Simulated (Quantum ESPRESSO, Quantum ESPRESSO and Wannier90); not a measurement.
# honeycomb InAs sheet capped with F on both sides: intrinsic spin Hall effect

How well does honeycomb InAs sheet capped with F on both sides turn a charge current into a spin current?

Method: PBE, plane waves, spinors with spin–orbit coupling; Wannier interpolation, in Quantum ESPRESSO and Wannier90.

**1. The structure**

The cell holds 4 atoms: 1 In, 1 As and 2 F. Its edges and angles: a = 4.620 Å, b = 4.620 Å, c = 17.350 Å, α = 90.0°, β = 90.0°, γ = 120.0°. own sheet built from covalent radii, 13 A of vacuum; start for a relaxation. Vacuum lies along c.

 

**2. Coarse relaxation**

The built sheet is only a guess, so atoms and in-plane cell are relaxed first, cheaply: no spin–orbit coupling and a coarse mesh. The height of the cell is held.

File relax.in:

```
&control
  calculation = 'vc-relax', prefix = 'w', outdir = './tmp', pseudo_dir = './pseudo', forc_conv_thr = 2e-03, etot_conv_thr = 1e-5, nstep = 45
/
&system
  ibrav = 0, nat = 4, ntyp = 3
  ecutwfc = 76
  occupations = 'smearing', smearing = 'fd', degauss = 0.003675
/
&electrons
  conv_thr = 1e-09, mixing_beta = 0.4, electron_maxstep = 100
/
&ions
/
&cell
  cell_dofree = '2Dxy', press_conv_thr = 2.0
/
CELL_PARAMETERS angstrom
 4.6195590000 0.0000000000 0.0000000000
 -2.3097790000 4.0006550000 0.0000000000
 0.0000000000 0.0000000000 17.3500000000
ATOMIC_SPECIES
 In 1.0 In.upf
 As 1.0 As.upf
 F 1.0 F.upf
ATOMIC_POSITIONS crystal
 In 0.3333333300 0.6666666700 0.5139769500
 As 0.6666666700 0.3333333300 0.4793948100
 F 0.3333333300 0.6666666700 0.6286743500
 F 0.6666666700 0.3333333300 0.3779538900
K_POINTS automatic
 4 4 1 0 0 0
```

Launch:

```bash
OMP_NUM_THREADS=1 mpirun -n 4 pw.x -nk 4 -in relax.in > relax.out
```

The program printed:

```text
[excerpt: banner, timings and solver notes left out]
Program PWSCF v.7.5 starts
     bravais-lattice index     =            0
     lattice parameter (alat)  =       8.7297  a.u.
     unit-cell volume          =    2163.8527 (a.u.)^3
     number of atoms/cell      =            4
     number of atomic types    =            3
     number of electrons       =        42.00
     number of Kohn-Sham states=           25
[...]
Called by electrons:
     Called by c_bands:
     Called by *egterg:
     Called by h_psi:
                                        0.00s GPU  (     408 calls)
     General routines
     Parallel routines
=------------------------------------------------------------------------------=
   JOB DONE.
=------------------------------------------------------------------------------=
=------------------------------------------------------------------------------=
   JOB DONE.
=------------------------------------------------------------------------------=
[key lines of the parts left out:]
!    total energy              =    -443.67651272 Ry
the Fermi energy is    -4.0092 ev
convergence has been achieved in  13 iterations
```

Elapsed: 2 min, on 4 MPI ranks of Arm Neoverse V2, shared host; 8.1 min of CPU time.

Over 10 geometries the lattice constant goes from 4.620 to 4.571 Å and the thickness between the outer atoms from 4.35 to 4.40 Å; the total force ends at 0.035 eV/Å.

**3. Relaxation**

A finer mesh and a tighter force limit carry the relaxation on; a new start also renews the basis for the changed cell.

File relax.in:

```
&control
  calculation = 'vc-relax', prefix = 'w', outdir = './tmp', pseudo_dir = './pseudo', forc_conv_thr = 4e-04, etot_conv_thr = 1e-5, nstep = 45
/
&system
  ibrav = 0, nat = 4, ntyp = 3
  ecutwfc = 76
  occupations = 'smearing', smearing = 'fd', degauss = 0.003675
/
&electrons
  conv_thr = 1e-09, mixing_beta = 0.4, electron_maxstep = 100
/
&ions
/
&cell
  cell_dofree = '2Dxy', press_conv_thr = 0.5
/
CELL_PARAMETERS angstrom
 4.5707095729 0.0000000000 0.0000000000
 -2.2853547865 3.9583506035 0.0000000000
 0.0000000000 0.0000000000 17.3500000000
ATOMIC_SPECIES
 In 1.0 In.upf
 As 1.0 As.upf
 F 1.0 F.upf
ATOMIC_POSITIONS crystal
 In 0.3333333333 0.6666666667 0.5157356657
 As 0.6666666667 0.3333333333 0.4786808000
 F 0.3333333333 0.6666666667 0.6295049030
 F 0.6666666667 0.3333333333 0.3760786312
K_POINTS automatic
 6 6 1 0 0 0
```

The program printed:

```text
[excerpt: banner, timings and solver notes left out]
[banner, memory and clock lines left out]
     bravais-lattice index     =            0
     lattice parameter (alat)  =       8.6374  a.u.
     unit-cell volume          =    2118.3317 (a.u.)^3
     number of atoms/cell      =            4
     number of atomic types    =            3
     number of electrons       =        42.00
     number of Kohn-Sham states=           25
[...]
total   stress  (Ry/bohr**3)                   (kbar)     P=       -0.67
  -0.00000098  -0.00000000   0.00000000           -0.14       -0.00        0.00
  -0.00000000  -0.00000098   0.00000000           -0.00       -0.14        0.00
   0.00000000   0.00000000  -0.00001175            0.00        0.00       -1.73
     XML data file, charge density, pseudopotentials, collected wavefunctions
                                        0.00s GPU  (     620 calls)
                                        0.00s GPU  (     620 calls)
[key lines of the parts left out:]
!    total energy              =    -443.68060008 Ry
the Fermi energy is    -4.0000 ev
convergence has been achieved in  13 iterations
```

Wall time 2.4 min (4 MPI ranks).

Over 8 geometries the lattice constant goes from 4.571 to 4.559 Å and the thickness between the outer atoms from 4.40 to 4.40 Å; the total force ends at 0.014 eV/Å.

**4. Self-consistent run**

A spin Hall current needs spin–orbit coupling here, so the states are spinors from the start. The run fixes the density and the energy scale for the windows of the Wannier step.

File scf.in:

```
&control
  calculation = 'scf', prefix = 'w', outdir = './tmp', pseudo_dir = './pseudo'
/
&system
  ibrav = 0, nat = 4, ntyp = 3
  ecutwfc = 71
  occupations = 'smearing', smearing = 'fd', degauss = 0.003675
  nbnd = 55
  noncolin = .true., lspinorb = .true.
/
&electrons
  conv_thr = 1e-09, mixing_beta = 0.4, mixing_mode = 'plain', electron_maxstep = 100
/
CELL_PARAMETERS angstrom
 4.55934604 0.00000000 0.00000000
 -2.27967302 3.94850949 0.00000000
 0.00000000 0.00000000 17.35000000
ATOMIC_SPECIES
 In 1.0 In.upf
 As 1.0 As.upf
 F 1.0 F.upf
ATOMIC_POSITIONS crystal
 In 0.33333333 0.66666667 0.51580365
 As 0.66666667 0.33333333 0.47851679
 F 0.33333333 0.66666667 0.62964467
 F 0.66666667 0.33333333 0.37603489
K_POINTS automatic
 5 5 1 0 0 0
```

Launch:

```bash
OMP_NUM_THREADS=1 mpirun -n 4 pw.x -nk 4 -in scf.in > scf.out
```

The program printed:

```text
[excerpt: banner, timings and solver notes left out]
[banner, memory and clock lines left out]
     bravais-lattice index     =            0
     lattice parameter (alat)  =       8.6159  a.u.
     unit-cell volume          =    2107.8118 (a.u.)^3
     number of atoms/cell      =            4
     number of atomic types    =            3
     number of electrons       =        42.00
     number of Kohn-Sham states=           55
     kinetic-energy cutoff     =      71.0000  Ry
     charge density cutoff     =     284.0000  Ry
     scf convergence threshold =      1.0E-09
     mixing beta               =       0.4000
     number of iterations used =            8  plain     mixing
     Exchange-correlation= PBE
                           (   1   4   3   4   0   0   0)
     Non magnetic calculation with spin-orbit
     celldm(1)=   8.615915  celldm(2)=   0.000000  celldm(3)=   0.000000
     celldm(4)=   0.000000  celldm(5)=   0.000000  celldm(6)=   0.000000
     crystal axes: (cart. coord. in units of alat)
               a(1) = (   1.000000   0.000000   0.000000 )
               a(2) = (  -0.500000   0.866025   0.000000 )
               a(3) = (   0.000000   0.000000   3.805370 )
     reciprocal axes: (cart. coord. in units 2 pi/alat)
               b(1) = (  1.000000  0.577350 -0.000000 )
               b(2) = (  0.000000  1.154701  0.000000 )
               b(3) = (  0.000000 -0.000000  0.262787 )
     PseudoPot. # 1 for In read from file:
     ./pseudo/In.upf
     Pseudo is Norm-conserving + core correction, Zval = 13.0
     Generated using ONCVPSP code by D. R. Hamann
     PseudoPot. # 2 for As read from file:
     ./pseudo/As.upf
     Pseudo is Norm-conserving + core correction, Zval = 15.0
     Generated using ONCVPSP code by D. R. Hamann
     PseudoPot. # 3 for F  read from file:
     ./pseudo/F.upf
     Pseudo is Norm-conserving + core correction, Zval =  7.0
     Generated using ONCVPSP code by D. R. Hamann
     atomic species   valence    mass     pseudopotential
     In               13.00     1.00000     In( 1.00)
     As               15.00     1.00000     As( 1.00)
     F                 7.00     1.00000     F ( 1.00)
      6 Sym. Ops. (no inversion) found
   Cartesian axes
     site n.     atom                  positions (alat units)
         1        In     tau(   1) = (  -0.0000000   0.5773503   1.9628239  )
[... cut ...]
    -4.1158  -4.1158  -3.8028  -3.8028  -2.1227  -2.1227   0.5040   0.5040
     0.7414   0.7414   2.1186   2.1186   3.0243   3.0243   3.4698
          k = 0.0000 0.2309 0.0000 ( 21310 PWs)   bands (ev):
   -40.4005 -40.4004 -40.2218 -40.2218 -39.6890 -39.6889 -39.5832 -39.5832
   -39.4509 -39.4509 -27.5624 -27.5624 -25.1517 -25.1517 -18.4525 -18.4516
   -18.3220 -18.3046 -17.6445 -17.6299 -17.5225 -17.5213 -17.4671 -17.4529
   -14.6763 -14.6691  -9.8926  -9.8732  -8.6435  -8.6386  -8.5040  -8.5040
    -7.5724  -7.5385  -6.2317  -6.2135  -6.1443  -6.1407  -5.6237  -5.6054
    -4.5382  -4.5327  -2.2797  -2.2384  -1.8072  -1.7744   0.5148   0.5497
     1.5997   1.6048   2.5714   2.5726   2.8407   2.9008   3.8660
          k = 0.0000 0.4619 0.0000 ( 21270 PWs)   bands (ev):
   -40.4003 -40.4003 -40.2215 -40.2215 -39.6888 -39.6888 -39.5831 -39.5831
   -39.4505 -39.4505 -27.5602 -27.5602 -25.1499 -25.1499 -18.4601 -18.4589
   -18.3105 -18.3008 -17.6529 -17.6430 -17.5256 -17.5237 -17.4340 -17.4259
   -14.3666 -14.3631  -9.8017  -9.7721  -9.1734  -9.1502  -8.5627  -8.5626
    -8.0310  -8.0171  -6.3923  -6.3781  -6.2365  -6.2331  -6.0272  -6.0238
    -4.9031  -4.9006  -1.9640  -1.9450  -1.2089  -1.1981   1.3713   1.4123
     2.4280   2.4727   3.5156   3.5224   3.8549   3.8803   4.6757
          k = 0.2000 0.3464 0.0000 ( 21321 PWs)   bands (ev):
   -40.4006 -40.4006 -40.2219 -40.2218 -39.6891 -39.6890 -39.5835 -39.5835
   -39.4508 -39.4508 -27.5607 -27.5606 -25.1502 -25.1502 -18.4766 -18.4370
   -18.3157 -18.2992 -17.6769 -17.6121 -17.5347 -17.5186 -17.4419 -17.4297
   -14.4354 -14.4250  -9.8308  -9.7986  -8.9618  -8.9356  -8.6169  -8.5871
    -7.9466  -7.9208  -6.3638  -6.3366  -6.2691  -6.2463  -5.9745  -5.9576
    -5.1320  -5.1166  -1.4270  -1.3945  -0.9731  -0.9300   0.6276   0.7739
     1.9214   1.9545   3.1551   3.1608   3.4144   3.4940   4.3985
          k = 0.2000 0.5774 0.0000 ( 21248 PWs)   bands (ev):
   -40.4003 -40.4003 -40.2214 -40.2213 -39.6888 -39.6887 -39.5832 -39.5832
   -39.4501 -39.4501 -27.5595 -27.5595 -25.1493 -25.1493 -18.4891 -18.4280
   -18.3102 -18.2998 -17.6941 -17.5991 -17.5416 -17.5176 -17.4251 -17.4224
   -14.2638 -14.2506  -9.7037  -9.6679  -9.3170  -9.3121  -8.7002  -8.6642
    -8.1103  -8.0894  -6.5343  -6.4906  -6.2721  -6.2409  -6.0876  -6.0555
    -5.3998  -5.3868  -0.9569  -0.9271  -0.6215  -0.5885   1.2810   1.3186
     2.2688   2.3780   2.9920   3.0447   3.6638   3.7864   4.9142
     the Fermi energy is    -3.9589 ev
!    total energy              =    -443.55567012 Ry
     estimated scf accuracy    <          1.5E-10 Ry
     smearing contrib. (-TS)   =      -0.00010404 Ry
     internal energy E=F+TS    =    -443.55556608 Ry
     The total energy is F=E-TS. E is the sum of the following terms:
     one-electron contribution =   -1286.35337602 Ry
     hartree contribution      =     652.62499988 Ry
     xc contribution           =    -109.56164818 Ry
     ewald contribution        =     299.73445823 Ry
     convergence has been achieved in  11 iterations
     XML data file, charge density, pseudopotentials, collected wavefunctions
                                        0.00s GPU  (     110 calls)
                                        0.00s GPU  (     110 calls)
```

Elapsed: 80 s, on 4 MPI ranks; 5.3 min of CPU time.

Numbers from this step:

```yaml
fermi_energy: -3.959 eV
```

The run, held to time reversal, converged; its Fermi energy lies at -3.96 eV on this program's zero.

**5. Reference path**

A path that lies mostly off the mesh serves as the test of the interpolation.

File bands.in:

```
&control
  calculation = 'bands', prefix = 'w', outdir = './tmp', pseudo_dir = './pseudo', verbosity = 'low'
/
&system
  ibrav = 0, nat = 4, ntyp = 3
  ecutwfc = 71
  occupations = 'smearing', smearing = 'fd', degauss = 0.003675
  nbnd = 55
  noncolin = .true., lspinorb = .true.
/
&electrons
  conv_thr = 1e-09, mixing_beta = 0.4, mixing_mode = 'plain', electron_maxstep = 100, diago_full_acc = .true.
/
CELL_PARAMETERS angstrom
 4.55934604 0.00000000 0.00000000
 -2.27967302 3.94850949 0.00000000
 0.00000000 0.00000000 17.35000000
ATOMIC_SPECIES
 In 1.0 In.upf
 As 1.0 As.upf
 F 1.0 F.upf
ATOMIC_POSITIONS crystal
 In 0.33333333 0.66666667 0.51580365
 As 0.66666667 0.33333333 0.47851679
 F 0.33333333 0.66666667 0.62964467
 F 0.66666667 0.33333333 0.37603489
K_POINTS crystal_b
4
 0.00000000 0.00000000 0.00000000 10
 0.50000000 0.00000000 0.00000000 10
 0.33333333 0.33333333 0.00000000 10
 0.00000000 0.00000000 0.00000000 10
```

Launch:

```bash
OMP_NUM_THREADS=1 mpirun -n 4 pw.x -nk 4 -in bands.in > bands.out
```

The program printed:

```text
[excerpt: banner, timings and solver notes left out]
[banner, memory and clock lines left out]
     bravais-lattice index     =            0
     lattice parameter (alat)  =       8.6159  a.u.
     unit-cell volume          =    2107.8118 (a.u.)^3
     number of atoms/cell      =            4
     number of atomic types    =            3
     number of electrons       =        42.00
     number of Kohn-Sham states=           55
     kinetic-energy cutoff     =      71.0000  Ry
     charge density cutoff     =     284.0000  Ry
     Exchange-correlation= PBE
[...]
-40.4010 -40.4010 -40.2221 -40.2221 -39.6895 -39.6895 -39.5836 -39.5836
   -39.4511 -39.4511 -27.5637 -27.5637 -25.1529 -25.1529 -18.4470 -18.4470
   -18.3198 -18.3198 -17.6268 -17.6268 -17.5145 -17.5145 -17.4874 -17.4874
   -14.8341 -14.8341  -9.9129  -9.9129  -8.5065  -8.5065  -8.4505  -8.4505
    -7.2867  -7.2867  -6.1426  -6.1426  -6.0824  -6.0824  -4.3266  -4.3266
    -4.1158  -4.1158  -3.8028  -3.8028  -2.1227  -2.1227   0.5040   0.5040
     0.7414   0.7414   2.1186   2.1186   3.0243   3.0243   3.4696
     XML data file, pseudopotentials, collected wavefunctions
                                        0.00s GPU  (     806 calls)
                                        0.00s GPU  (     806 calls)
```

The job ended after 6.4 min (4 MPI ranks; 26 min of CPU time).

**6. Non-self-consistent run**

This interface needs every point of a uniform mesh, without symmetry, and many empty states for the outer window.

File nscf.in:

```
&control
  calculation = 'nscf', prefix = 'w', outdir = './tmp', pseudo_dir = './pseudo', verbosity = 'low'
/
&system
  ibrav = 0, nat = 4, ntyp = 3
  ecutwfc = 71
  occupations = 'smearing', smearing = 'fd', degauss = 0.003675
  nbnd = 173
  noncolin = .true., lspinorb = .true.
  nosym = .true., noinv = .true.
/
&electrons
  conv_thr = 1e-09, mixing_beta = 0.4, mixing_mode = 'plain', electron_maxstep = 100, diago_full_acc = .true.
/
CELL_PARAMETERS angstrom
 4.55934604 0.00000000 0.00000000
 -2.27967302 3.94850949 0.00000000
 0.00000000 0.00000000 17.35000000
ATOMIC_SPECIES
 In 1.0 In.upf
 As 1.0 As.upf
 F 1.0 F.upf
ATOMIC_POSITIONS crystal
 In 0.33333333 0.66666667 0.51580365
 As 0.66666667 0.33333333 0.47851679
 F 0.33333333 0.66666667 0.62964467
 F 0.66666667 0.33333333 0.37603489
K_POINTS crystal
16
 0.0000000000 0.0000000000 0.0000000000 0.06250000
 0.0000000000 0.2500000000 0.0000000000 0.06250000
 0.0000000000 0.5000000000 0.0000000000 0.06250000
 ... (the rest of the uniform mesh)
```

Launch:

```bash
OMP_NUM_THREADS=1 mpirun -n 4 pw.x -nk 4 -in nscf.in > nscf.out
```

The program printed:

```text
[excerpt: banner, timings and solver notes left out]
[banner, memory and clock lines left out]
     bravais-lattice index     =            0
     lattice parameter (alat)  =       8.6159  a.u.
     unit-cell volume          =    2107.8118 (a.u.)^3
     number of atoms/cell      =            4
     number of atomic types    =            3
     number of electrons       =        42.00
     number of Kohn-Sham states=          173
     kinetic-energy cutoff     =      71.0000  Ry
     charge density cutoff     =     284.0000  Ry
     Exchange-correlation= PBE
[...]
The potential is recalculated from file :
     ./tmp/w.save/charge-density
     Starting wfcs are   52 randomized atomic wfcs +  121 random wfcs
     Band Structure Calculation
MPI_ABORT was invoked on rank 1 in communicator MPI_COMM_WORLD
  Errorcode: 631
NOTE: invoking MPI_ABORT causes Open MPI to kill all MPI processes.
You may or may not see output from other processes, depending on
exactly when Open MPI kills them.
"abort". This may have caused other processes in the application to be
terminated by signals sent by prterun (as reported here).
"abort". This may have caused other processes in the application to be
terminated by signals sent by prterun (as reported here).
```

Wall time 6.9 min (4 MPI ranks).

The run ended with an error.

**7. What came out**

| Property | Result |
| --- | --- |
| Hall conductivities | none obtained |

**Reading.** No Hall value is taken from this chain: it ended before the sums over the zone.

[Logs and program files are shortened in this print: banners, set-up blocks, solver, clock and traceback lines can be left out without a mark of their own.]

[Logs are printed without paths, hosts, clocks, repeated set-up lines and the standing remarks that a program may print on its own settings, such as how far it seeks lower states.]

[Hosts, paths, dates, database ids (printed as entryN), source tags and the programs' standing remarks are cut or masked in the printed files.]

[Where a cell is said to come from a database of computed structures, the database is the Materials Project.]

[Lattice constants of own cells that a recipe calls measured were typed without a cited source.]
